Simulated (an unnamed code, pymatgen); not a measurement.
## Simulating diffraction from BaHfMgSn

Aim: the powder lines of BaHfMgSn, from the structure by a short script. The structure is made up (other elements in a known structure type) and was relaxed with DFT (PBEsol) in that symmetry; it need not be stable.

Library: pymatgen 2026.9.24; kinematic powder neutron diffraction, constant wavelength, bound coherent scattering lengths of natural elements, Lorentz factor 1/(sin² θ cos θ), nuclear scattering alone.

## Run 1: neutrons of λ = 2.52 Å

Contents of run.py:

```python
from pymatgen.analysis.diffraction.neutron import NDCalculator
from pymatgen.core import Lattice, Structure

s = Structure.from_spacegroup(
    "Cmcm", Lattice.orthorhombic(3.57891, 24.12046, 5.23077),
    ["Hf", "Ba", "Sn", "Mg"],
    [[0.5, 0.52697, 0.75],
     [0.5, 0.89923, 0.75],
     [0.5, 0.7333, 0.25],
     [0, 0.83411, 0.25]], tol=1e-3)
print(s.composition.formula, "|", len(s), "sites | density %.3f g/cm^3" % s.density)
calc = NDCalculator(wavelength=2.52)
pat = calc.get_pattern(s, two_theta_range=(0, 75))
print("2theta      d       I   hkl x multiplicity")
for tt, d, i, hkls in zip(pat.x, pat.d_hkls, pat.y, pat.hkls):
    if i >= 1:
        print("%7.3f %7.4f %7.2f  " % (tt, d, i) + " ".join("(" + " ".join(map(str, h["hkl"])) + ")x%d" % h["multiplicity"] for h in hkls))
```

```console
$ python run.py
```

```text
Ba4 Hf4 Mg4 Sn4 | 16 sites | density 6.749 g/cm^3
2theta      d       I   hkl x multiplicity
 24.122  6.0301   11.45  (0 4 0)x2
 41.699  3.5402   17.28  (1 1 0)x4
 46.569  3.1875   10.25  (0 6 1)x4
 49.404  3.0151    3.49  (0 8 0)x2
 50.906  2.9318    3.93  (1 1 1)x8
 52.000  2.8743   63.19  (1 5 0)x4
 54.060  2.7725   99.82  (1 3 1)x8
 57.601  2.6154   63.37  (0 0 2)x2
 57.679  2.6122  100.00  (0 8 1)x4
 60.025  2.5190    7.96  (1 5 1)x8
 61.008  2.4823    1.72  (1 7 0)x4
 63.354  2.3994    4.17  (0 4 2)x4
 68.369  2.2426   43.55  (1 7 1)x8
 70.233  2.1904    1.02  (0 10 1)x4
 71.938  2.1452    2.75  (1 9 0)x4
 73.593  2.1036   14.24  (1 1 2)x8
```

Run time: 1.1 s on 4 threads of Intel(R) Xeon(R) Platinum 8488C (Sapphire Rapids), on a shared host, peak memory 0.18 GiB.

16 lines are printed; the strongest is 081 at 57.68° (d = 2.612 Å).

**Reading.** The cell of run 1 is orthorhombic, Cmcm. All indices obey h+k=2n, so the lattice is C-centred (C). Further conditions: h0l: l=2n (conditions on zones mark glide planes, those on rows screw axes). Absences alone leave Cmc2_1, C2cm and Cmcm; intensities must choose among them.

[Logs are printed without paths, hosts, clocks, repeated set-up lines and the standing remarks that a program may print on its own settings, such as how far it seeks lower states.]

[A formula made up here can match a known compound.]
